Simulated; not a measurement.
# The Hf2NOS MXene monolayer between two gates, part 2 of 4

How does the Hf2NOS MXene monolayer take up charge from its gate?

Plane-wave DFT, PBE-D3(BJ), built-in PAW.

So far. Step 2 (Relaxing the slab): The lattice constant a goes from 3.217 to 3.289 Å.

## Step 3: Gated layer, added electrons 0, start network

The slab is cut off from its images along the normal. A charged sheet stands for each gate, the layer takes the opposite charge, and a barrier ahead of the sheet keeps electrons from leaking to it. The uncharged case sets the zero; a dense mesh is needed because few carriers fill a small part of the zone.

The cell differs from the one that the last finished run ended in (c 42.237 → 40.771 Å).

The input, input.yaml:

```yaml
crystal:
  lattice:
    - [3.2892523702, 0.0, 0.0]
    - [-1.6446261851, 2.848576112, 0.0]
    - [0.0, 0.0, 40.7705263561]
  atoms:
    - { symbol: S, position: [0.3333333333, 0.6666666667, 0.4365898994] }
    - { symbol: Hf, position: [0.6666666667, 0.3333333333, 0.4755757435] }
    - { symbol: "N", position: [0.0, 0.0, 0.5086890184] }
    - { symbol: Hf, position: [0.3333333333, 0.6666666667, 0.5400444534] }
    - { symbol: O, position: [0.6666666667, 0.3333333333, 0.5634101006] }
  periodic: [true, true, false]
  symmetry: { detect: true }
kpoints:
  mp_grid: { grid: [54, 54, 1] }
  band_path:
    path: [[0, 0, 0], [0.5, 0, 0], [0.33333333, 0.33333333, 0], [0, 0, 0]]
    npoints: 16
hamiltonian:
  xc: pbe
  dispersion: d3bj
scf:
  occupations: { method: fermi_dirac, width: 0.02585 }
  convergence: { dr2_threshold: 1.0e-10 }
output:
  forces: true
  eigenvalues: true
  dos: { projected: true, e_range: [-3, 3], de: 0.01 }
  write_potential: true
  write_density: true
  volumetric_format: npy
  elf: true
external_charges:
  - { charge: 0, barrier: 10, axis: 3, height: 26.471, sigma: 0.25 }
  - { charge: 0, barrier: 10, axis: 3, height: 14.3, sigma: 0.25 }
```

The run is started by

```
dft run input.yaml --threads 4 --pin off --max-ram 12288MiB --backend cpu --events-out ev --progress --plain --runs-dir out
```

Numbers of over 12 decimals in the logs are rounded to 6 here.

Log:

```text
[...]
Crystal: 5 atoms, lattice volume = 382.007 Å³
Basis set: ecut = 420 eV, 7589 PW (Γ), exchange–correlation on 48×48×576 points (8 copies of the dense FFT grid, shifted against one another)
Bands: 42, of which v1, the nominal top of the filled ones, is band 35 counted from 1 (34 counted from 0)
Symmetry: 6 space group operations
[...]
k-points: 271 of 2916 (time reversal used)
[...]
SCF iter   1: F=—  HF=-33305.007226 eV  |F-HF|=—  |Δ(HF+E_count)|=         —  Δρ=2.44e-3  dr2=1.34e-1  ethr=1.77e-3  ⟨swp⟩=14.9  Hψ=86339  notcnv=0  defer=50
[...]
SCF iter  10: F=-33304.999621 eV  HF=-33304.999621 eV  |F-HF|=1.61e-9  |Δ(HF+E_count)|=   2.03e-8  Δρ=1.49e-7  dr2=7.07e-11  ethr=1.00e-12  ⟨swp⟩=26.4  Hψ=139093  notcnv=0
SCF 1 converged in 10 iterations: F = -33304.999621 eV  dr2 = 7.07e-11
[...]
NSCF: frozen V_eff on 49 k-points
[...]
SCF converged after 10 iterations
Free energy (F): -33304.999621 eV
[...]
Internal energy: -33304.996922 eV  (E = F + TS)
E sigma→0 (E₀):  -33304.998271 eV
Entropy (-TS):   -0.002699 eV (-0.540 meV/atom)
Fermi energy:    -4.911261 eV
[...]
--- Forces (eV/Å), atoms and charges each counted from 1 ---
  atom   1  S      0.00000000    -0.00000000     0.00508336
  atom   2  Hf    -0.00000000     0.00000000    -0.00628580
  atom   3  N     -0.00000000     0.00000000     0.00626653
  atom   4  Hf    -0.00000000     0.00000000    -0.01487847
  atom   5  O      0.00000000     0.00000000     0.01201065
  external charge   1     0.00000000     0.00000000     0.00104984
  external charge   2     0.00000000     0.00000000    -0.00324677
  max |Σ_I F_I| component, the external charges' with the atoms': 6.63e-7 eV/Å
--- Band table (eV; the first three rows and the last of 271) ---
  k-point 0: bands = [... 31 lower, -7.7597, -6.0014, -6.0014, -4.2263, -4.1966, -4.1966, -3.0694, -2.3115, ... 3 higher]
  k-point 1: bands = [... 31 lower, -7.7520, -6.0287, -6.0112, -4.2479, -4.1813, -4.1677, -3.0602, -2.3148, ... 3 higher]
  k-point 2: bands = [... 31 lower, -7.7341, -6.1050, -6.0390, -4.2876, -4.1369, -4.1096, -3.0335, -2.3240, ... 3 higher]
  k-point 270: bands = [... 31 lower, -9.3579, -8.4313, -7.9316, -3.6546, -3.3756, -2.7179, -1.7375, -1.5017, ... 3 higher]
```

It took 3.2 min on 4 threads of Arm Neoverse V1, shared host; peak memory 2.8 GiB.

Numbers from this step:

```yaml
energy_at_zero_smearing: -33304.9983 eV
potential_beyond_the_upper_barrier_and_gate_less_the_barrier_from_the_fermi_level: 4.409 eV
```

Running mean over a fixed 2.7 Å (it still follows the layers) of the planar mean; beyond a gate it holds the 10 eV model barrier. Electron's electrostatic potential energy less the Fermi level against z:

```tsv
z (Å)	electron's electrostatic potential energy less the Fermi level (eV)
4	15.4
5	15.4
6	15.4
7	15.4
8	15.4
9	15.4
10	15.4
11	15.4
12	15.4
13	14.9
14	11.5
15	7.76
16	4.21
17	-0.281
18	-5.74
19	-9.34
20	-9.99
21	-10.4
22	-10.8
23	-6.42
24	0.327
25	4.36
26	7.65
27	11.4
28	14.3
29	14.4
30	14.4
31	14.4
32	14.4
33	14.4
34	14.4
35	14.4
36	14.4
37	14.4
```

The density of states has structure finer than the step of the table below, so its rows give means over 0.1 eV, whole bins alone (the curve runs from -3 to 1.99 eV). Peaks (eV: height): -2.83: 7.92, -1.87: 3.12, 0.35: 2.06, 0.80: 2.34, 1.87: 6.41.

Density of states against energy, zero at the Fermi level; means over each step:

energy (eV), density of states (states/eV a cell) and a bar:
```
     -2.9       4.40 ##############################
     -2.8       4.13 ############################
     -2.7       1.75 ###########
     -2.6       1.63 ##########
     -2.5       1.59 ##########
     -2.4       1.60 ##########
     -2.3       1.62 ##########
     -2.2       1.67 ###########
     -2.1       1.76 ###########
     -2.0       1.95 ############
     -1.9       2.55 #################
     -1.8       1.89 ############
     -1.7       1.39 ########
     -1.6       1.07 ######
     -1.5       0.83 #####
     -1.4       0.64 ###
     -1.3       0.51 ##
     -1.2       0.42 ##
     -1.1       0.20 
     -1.0       0.73 ####
     -0.9       0.80 ####
     -0.8       0.83 ####
     -0.7       0.87 #####
     -0.6       0.92 #####
     -0.5       0.96 #####
     -0.4       1.01 ######
     -0.3       1.05 ######
     -0.2       1.10 ######
     -0.1       1.14 #######
      0.0       1.19 #######
      0.1       1.25 ########
      0.2       1.33 ########
      0.3       1.61 ##########
      0.4       1.43 #########
      0.5       1.15 #######
      0.6       0.93 #####
      0.7       1.01 ######
      0.8       1.97 #############
      0.9       1.58 ##########
      1.0       1.44 #########
      1.1       1.39 #########
      1.2       1.35 ########
      1.3       1.27 ########
      1.4       1.32 ########
      1.5       1.49 #########
      1.6       1.54 ##########
      1.7       1.49 #########
      1.8       2.75 ##################
      1.9       3.76 #########################
```

Projected DOS per atom over height of the atomic layer and energy from the Fermi level. Layers: S Hf N Hf O from below.

Ten even steps from '0' (0.01 states/eV) to '9' (2.68 states/eV), each cell a mean:
```
03150
01020
01020
01010
02010
01010
01010
02020
01010
01010
01000
01000
01000
00000
10000
20000
41000
51000
41000
40000
40000
92201
```
Columns: height of the atomic layer (Å) from 17.8 to 23.0 (not evenly spaced); rows upwards: energy from the Fermi level (eV) from -2.98 to 1.97.

Electronic bands along the path, in eV, zero at the Fermi level:

```tsv
point	band 31	band 32	band 33	band 34	band 35	band 36	band 37	band 38
Γ	-3.93	-2.85	-1.09	-1.09	0.68	0.71	0.71	1.84
halfway	-4.17	-3.82	-2.55	-1.69	-0.44	1.77	2.07	2.30
M	-4.37	-4.25	-2.82	-1.87	-1.05	1.78	2.89	3.56
halfway	-4.63	-4.06	-3.27	-2.61	0.00	2.27	2.34	3.01
K	-4.58	-4.45	-3.52	-3.02	1.26	1.54	2.19	3.17
halfway	-4.25	-3.77	-2.84	-2.13	0.48	0.67	2.61	2.82
Γ	-3.93	-2.85	-1.09	-1.09	0.68	0.71	0.71	1.84
```

Valence density in the ca plane at fractional y = 0.333, with atoms of Hf and O within 0.2 Å of it. It is the smooth field of the valence electrons, not physical close to the nuclei.

Ten steps, logarithmic in the rise over the least value, from '0' (0 e/Å³) to '9' (29 e/Å³), each cell a mean:
```
00000000000000000001112444211111122200000000
00000000000000000000114787410001255420000000
00000000000000000000015998510001366520000000
00000000000000000000015898510001356520000000
00000000000000000001113565311011234310000000
00000000000000000011111222111111111100000000
00000000000000000012221111112122210000000000
00000000000000000012221111112223210000000000
00000000000000000011211111111112111000000000
```
Columns run along c (16.0 Å, from fractional 0.26 to 0.65 of the cell), rows up along a (3.3 Å). Atoms in or near the plane, at fractional coordinates: Hf at (0.48, 0.67), O at (0.56, 0.67).

Electrostatic potential energy in the ca plane at fractional y = 0.333, with atoms of Hf and O within 0.2 Å of it. With pseudopotentials it is smooth inside the atoms' cores, unlike the true potential.

Ten even steps from '0' (-44 eV) to '9' (11 eV), each cell a mean:
```
99999998888887777653224666666667777777789999
99999998888888777630002567666213778877789999
99999998888888777510000467775000578877789999
99999998888888777520001467765101678877789999
99999998888888777641013566666435778777789999
99999998888887776665445666555667777777789999
99999998888887766666666666544567777777789999
99999998888887766676667666533567777777789999
99999998888887766666556666544567777777789999
```
Columns run along c (16.0 Å, from fractional 0.30 to 0.69 of the cell; values clipped at the 3rd and 97th percentile), rows up along a (3.3 Å). Atoms in or near the plane, at fractional coordinates: Hf at (0.48, 0.67), O at (0.56, 0.67).

ELF in the ca plane at fractional y = 0.333, with atoms of Hf and O within 0.2 Å of it. It is the smooth field of the valence electrons, not physical close to the nuclei.

Values, 5 rows by 16 columns, each cell a mean:
```
0.00 0.00 0.00 0.00 0.07 0.34 0.31 0.61 0.25 0.17 0.49 0.73 0.25 0.01 0.00 0.00
0.00 0.00 0.00 0.00 0.01 0.09 0.33 0.82 0.35 0.17 0.65 0.71 0.38 0.02 0.00 0.00
0.00 0.00 0.00 0.00 0.08 0.34 0.31 0.63 0.25 0.17 0.50 0.73 0.26 0.01 0.00 0.00
0.00 0.00 0.00 0.02 0.33 0.73 0.61 0.18 0.44 0.26 0.18 0.19 0.04 0.00 0.00 0.00
0.00 0.00 0.00 0.02 0.34 0.74 0.63 0.17 0.46 0.26 0.17 0.17 0.04 0.00 0.00 0.00
```
Columns run along c (16.0 Å, from fractional 0.30 to 0.69 of the cell), rows up along a (3.3 Å). Atoms in or near the plane, at fractional coordinates: Hf at (0.48, 0.67), O at (0.56, 0.67).

There is no gap.

## Step 4: Gated layer, added electrons -1×10¹³ per cm², start atoms

input.yaml, the sections that differ from step 3:

```yaml
total_charge: 0.00937
kpoints:
  mp_grid: { grid: [54, 54, 1] }
output:
  forces: true
  eigenvalues: true
  write_potential: true
  write_density: true
  volumetric_format: npy
external_charges:
  - { charge: 0, barrier: 10, axis: 3, height: 26.471, sigma: 0.25 }
  - { charge: -0.004685, axis: 3, height: 27.971, sigma: 0.5 }
  - { charge: 0, barrier: 10, axis: 3, height: 14.3, sigma: 0.25 }
  - { charge: -0.004685, axis: 3, height: 12.8, sigma: 0.5 }
# crystal, hamiltonian, scf: as in step 3
```

Log:

```text
[...]
Crystal: 5 atoms, lattice volume = 382.007 Å³
Basis set: ecut = 420 eV, 7589 PW (Γ), exchange–correlation on 48×48×576 points (8 copies of the dense FFT grid, shifted against one another)
Bands: 42, of which v1, the nominal top of the filled ones, is band 34 counted from 1 (33 counted from 0)
Symmetry: 6 space group operations
[...]
k-points: 271 of 2916 (time reversal used)
[...]
SCF iter   1: F=—  HF=-33309.311040 eV  |F-HF|=—  |Δ(HF+E_count)|=         —  Δρ=5.81e-2  dr2=1.61e1  ethr=3.10e-3  ⟨swp⟩=14.0  Hψ=85682  notcnv=0
[...]
SCF iter  13: F=-33304.951901 eV  HF=-33304.951901 eV  |F-HF|=1.62e-9  |Δ(HF+E_count)|=   2.14e-8  Δρ=1.67e-7  dr2=7.87e-11  ethr=1.00e-12  ⟨swp⟩=29.8  Hψ=151802  notcnv=0
SCF 1 converged in 13 iterations: F = -33304.951901 eV  dr2 = 7.87e-11
[...]
SCF converged after 13 iterations
Free energy (F): -33304.951901 eV
[...]
Internal energy: -33304.949218 eV  (E = F + TS)
E sigma→0 (E₀):  -33304.950559 eV
Entropy (-TS):   -0.002682 eV (-0.536 meV/atom)
Fermi energy:    -5.300300 eV
[...]
--- Forces (eV/Å), atoms and charges each counted from 1 ---
  atom   1  S      0.00000000    -0.00000000     0.01471608
  atom   2  Hf    -0.00000000    -0.00000000    -0.02809669
  atom   3  N     -0.00000000     0.00000000     0.00120375
  atom   4  Hf    -0.00000000     0.00000000     0.04167659
  atom   5  O     -0.00000000     0.00000000    -0.02741072
  external charge   1     0.00000000     0.00000000     0.00098297
  external charge   2     0.00000000     0.00000000    -0.00021211
  external charge   3     0.00000000     0.00000000    -0.00307637
  external charge   4     0.00000000     0.00000000     0.00021211
  max |Σ_I F_I| component, the external charges' with the atoms': 4.39e-6 eV/Å
--- Band table (eV; the first three rows and the last of 271) ---
  k-point 0: bands = [... 30 lower, -9.2270, -8.1339, -6.3831, -6.3831, -4.6088, -4.5810, -4.5810, -3.4400, ... 4 higher]
  k-point 1: bands = [... 30 lower, -9.2293, -8.1264, -6.4103, -6.3928, -4.6308, -4.5657, -4.5517, -3.4311, ... 4 higher]
  k-point 2: bands = [... 30 lower, -9.2363, -8.1088, -6.4865, -6.4207, -4.6705, -4.5212, -4.4935, -3.4048, ... 4 higher]
  k-point 270: bands = [... 30 lower, -9.8705, -9.7281, -8.8101, -8.3072, -4.0357, -3.7572, -3.1020, -2.1157, ... 4 higher]
```

It took 3.5 min on 4 threads; peak memory 2.8 GiB.

This step gave:

```
energy at zero smearing                                                             : -33304.9506 eV
potential beyond the upper barrier and gate, less the barrier, from the Fermi level : 4.818 eV
```

Against the uncharged case this takes -0.39 V.

## Step 5: Gated layer, added electrons -2×10¹³ per cm², start atoms

input.yaml: that of step 4 with these lines changed.

```diff
@@ -13,3 +13,3 @@
   symmetry: { detect: true }
-total_charge: 0.00937
+total_charge: 0.01874
 kpoints:
@@ -30,4 +30,4 @@
   - { charge: 0, barrier: 10, axis: 3, height: 26.471, sigma: 0.25 }
-  - { charge: -0.004685, axis: 3, height: 27.971, sigma: 0.5 }
+  - { charge: -0.00937, axis: 3, height: 27.971, sigma: 0.5 }
   - { charge: 0, barrier: 10, axis: 3, height: 14.3, sigma: 0.25 }
-  - { charge: -0.004685, axis: 3, height: 12.8, sigma: 0.5 }
+  - { charge: -0.00937, axis: 3, height: 12.8, sigma: 0.5 }
```

Log:

```text
[...]
Crystal: 5 atoms, lattice volume = 382.007 Å³
Basis set: ecut = 420 eV, 7589 PW (Γ), exchange–correlation on 48×48×576 points (8 copies of the dense FFT grid, shifted against one another)
Bands: 42, of which v1, the nominal top of the filled ones, is band 34 counted from 1 (33 counted from 0)
Symmetry: 6 space group operations
[...]
k-points: 271 of 2916 (time reversal used)
[...]
--- Band table (eV; the first three rows and the last of 271) ---
  k-point 0: bands = [... 30 lower, -9.6100, -8.5088, -6.7654, -6.7654, -4.9920, -4.9661, -4.9661, -3.8118, ... 4 higher]
  k-point 1: bands = [... 30 lower, -9.6123, -8.5014, -6.7926, -6.7751, -5.0144, -4.9507, -4.9363, -3.8030, ... 4 higher]
  k-point 2: bands = [... 30 lower, -9.6193, -8.4841, -6.8687, -6.8030, -5.0541, -4.9061, -4.8779, -3.7772, ... 4 higher]
  k-point 270: bands = [... 30 lower, -10.2512, -10.0989, -9.1894, -8.6835, -4.4175, -4.1393, -3.4866, -2.4945, ... 4 higher]
[key lines of the parts left out:]
SCF converged after 13 iterations
Free energy (F): -33304.900771 eV
Fermi energy:    -5.690038 eV
```

The job ended after 3.6 min (4 threads; peak memory 2.8 GiB; 14 min of CPU time).

Against the uncharged case this takes -0.78 V.

## Step 6: Gated layer, added electrons -4×10¹³ per cm², start atoms

input.yaml: that of step 5 with these lines changed.

```diff
@@ -13,3 +13,3 @@
   symmetry: { detect: true }
-total_charge: 0.01874
+total_charge: 0.037478
 kpoints:
@@ -30,4 +30,4 @@
   - { charge: 0, barrier: 10, axis: 3, height: 26.471, sigma: 0.25 }
-  - { charge: -0.00937, axis: 3, height: 27.971, sigma: 0.5 }
+  - { charge: -0.018739, axis: 3, height: 27.971, sigma: 0.5 }
   - { charge: 0, barrier: 10, axis: 3, height: 14.3, sigma: 0.25 }
-  - { charge: -0.00937, axis: 3, height: 12.8, sigma: 0.5 }
+  - { charge: -0.018739, axis: 3, height: 12.8, sigma: 0.5 }
```

Log:

```text
[...]
Crystal: 5 atoms, lattice volume = 382.007 Å³
Basis set: ecut = 420 eV, 7589 PW (Γ), exchange–correlation on 48×48×576 points (8 copies of the dense FFT grid, shifted against one another)
Bands: 42, of which v1, the nominal top of the filled ones, is band 34 counted from 1 (33 counted from 0)
Symmetry: 6 space group operations
[...]
k-points: 271 of 2916 (time reversal used)
[...]
--- Band table (eV; the first three rows and the last of 271) ---
  k-point 0: bands = [... 30 lower, -10.3776, -9.2604, -7.5317, -7.5317, -5.7603, -5.7378, -5.7378, -4.5582, ... 4 higher]
  k-point 1: bands = [... 30 lower, -10.3799, -9.2532, -7.5588, -7.5414, -5.7833, -5.7223, -5.7072, -4.5497, ... 4 higher]
  k-point 2: bands = [... 30 lower, -10.3868, -9.2365, -7.6347, -7.5694, -5.8231, -5.6776, -5.6486, -4.5248, ... 4 higher]
  k-point 270: bands = [... 30 lower, -11.0144, -10.8422, -9.9497, -9.4379, -5.1828, -4.9053, -4.2576, -3.2540, ... 4 higher]
[key lines of the parts left out:]
SCF converged after 13 iterations
Free energy (F): -33304.788270 eV
Fermi energy:    -6.471621 eV
```

The job ended after 3.6 min (4 threads; peak memory 2.8 GiB).

Against the uncharged case this takes -1.56 V.

## Step 7: Gated layer, added electrons -7×10¹³ per cm², start atoms

input.yaml: that of step 6 with these lines changed.

```diff
@@ -13,3 +13,3 @@
   symmetry: { detect: true }
-total_charge: 0.037478
+total_charge: 0.065588
 kpoints:
@@ -30,4 +30,4 @@
   - { charge: 0, barrier: 10, axis: 3, height: 26.471, sigma: 0.25 }
-  - { charge: -0.018739, axis: 3, height: 27.971, sigma: 0.5 }
+  - { charge: -0.032794, axis: 3, height: 27.971, sigma: 0.5 }
   - { charge: 0, barrier: 10, axis: 3, height: 14.3, sigma: 0.25 }
-  - { charge: -0.018739, axis: 3, height: 12.8, sigma: 0.5 }
+  - { charge: -0.032794, axis: 3, height: 12.8, sigma: 0.5 }
```

Log:

```text
[...]
Crystal: 5 atoms, lattice volume = 382.007 Å³
Basis set: ecut = 420 eV, 7589 PW (Γ), exchange–correlation on 48×48×576 points (8 copies of the dense FFT grid, shifted against one another)
Bands: 42, of which v1, the nominal top of the filled ones, is band 34 counted from 1 (33 counted from 0)
Symmetry: 6 space group operations
[...]
k-points: 271 of 2916 (time reversal used)
[...]
--- Band table (eV; the first three rows and the last of 271) ---
  k-point 0: bands = [... 30 lower, -11.5329, -10.3923, -8.6856, -8.6856, -6.9172, -6.8995, -6.8995, -5.6848, ... 4 higher]
  k-point 1: bands = [... 30 lower, -11.5352, -10.3854, -8.7126, -8.6954, -6.9414, -6.8840, -6.8677, -5.6768, ... 4 higher]
  k-point 2: bands = [... 30 lower, -11.5421, -10.3696, -8.7882, -8.7234, -6.9810, -6.8391, -6.8089, -5.6531, ... 4 higher]
  k-point 270: bands = [... 30 lower, -12.1636, -11.9611, -11.0946, -10.5738, -6.3351, -6.0584, -5.4183, -4.3978, ... 4 higher]
[key lines of the parts left out:]
SCF converged after 14 iterations
Free energy (F): -33304.593758 eV
Fermi energy:    -7.649729 eV
```

Run time: 3.6 min. Hardware: 4 threads; peak memory 2.8 GiB.

Against the uncharged case this takes -2.74 V.

## Step 8: Gated layer, added electrons -11×10¹³ per cm², start atoms

input.yaml: that of step 7 with these lines changed.

```diff
@@ -13,3 +13,3 @@
   symmetry: { detect: true }
-total_charge: 0.065588
+total_charge: 0.103066
 kpoints:
@@ -30,4 +30,4 @@
   - { charge: 0, barrier: 10, axis: 3, height: 26.471, sigma: 0.25 }
-  - { charge: -0.032794, axis: 3, height: 27.971, sigma: 0.5 }
+  - { charge: -0.051533, axis: 3, height: 27.971, sigma: 0.5 }
   - { charge: 0, barrier: 10, axis: 3, height: 14.3, sigma: 0.25 }
-  - { charge: -0.032794, axis: 3, height: 12.8, sigma: 0.5 }
+  - { charge: -0.051533, axis: 3, height: 12.8, sigma: 0.5 }
```

Log:

```text
[...]
Crystal: 5 atoms, lattice volume = 382.007 Å³
Basis set: ecut = 420 eV, 7589 PW (Γ), exchange–correlation on 48×48×576 points (8 copies of the dense FFT grid, shifted against one another)
Bands: 42, of which v1, the nominal top of the filled ones, is band 34 counted from 1 (33 counted from 0)
Symmetry: 6 space group operations
[...]
k-points: 271 of 2916 (time reversal used)
[...]
k-point 0: bands = [... 30 lower, -13.0796, -11.9089, -10.2315, -10.2315, -8.4672, -8.4550, -8.4550, -7.1978, ... 4 higher]
  k-point 1: bands = [... 30 lower, -13.0819, -11.9025, -10.2585, -10.2414, -8.4926, -8.4394, -8.4218, -7.1903, ... 4 higher]
  k-point 2: bands = [... 30 lower, -13.0889, -11.8879, -10.3337, -10.2696, -8.5320, -8.3942, -8.3628, -7.1683, ... 4 higher]
  k-point 270: bands = [... 30 lower, -13.7033, -13.4599, -12.6283, -12.0960, -7.8784, -7.6023, -6.9726, -5.9300, ... 4 higher]
[key lines of the parts left out:]
SCF converged after 14 iterations
Free energy (F): -33304.286110 eV
Fermi energy:    -9.228370 eV
```

Elapsed: 3.8 min, on 4 threads; peak memory 2.8 GiB; 15 min of CPU time.

Running mean over a fixed 2.7 Å (it still follows the layers) of the planar mean; beyond a gate it holds the 10 eV model barrier. Table of electron's electrostatic potential energy less the Fermi level by z:

```tsv
z (Å)	electron's electrostatic potential energy less the Fermi level (eV)
4	19.5
6	19.5
8	19.5
10	19.5
12	19.4
14	14.4
16	5.24
18	-5.61
20	-9.96
22	-10.8
24	1.13
26	10.2
28	18.4
30	18.9
32	18.9
34	18.9
36	18.9
```

Against the uncharged case this takes -4.32 V.

[end of part 2 of 4]

[Logs are printed without paths, hosts, clocks, repeated set-up lines and the standing remarks that a program may print on its own settings, such as how far it seeks lower states.]

[Hosts, paths, dates, database ids (printed as entryN), source tags and the programs' standing remarks are cut or masked in the printed files.]

[Maps of the electrostatic potential energy from the program leave out the sawtooth potential of an applied field or a dipole correction, so their vacuum need not be flat; planar profiles and work functions include it.]

[The density of states shown here was stored with 400 of the rows of the run's finer table, so its peaks can read low, often by over a quarter, or be missed, and its means over a window can be off by a tenth or more.]
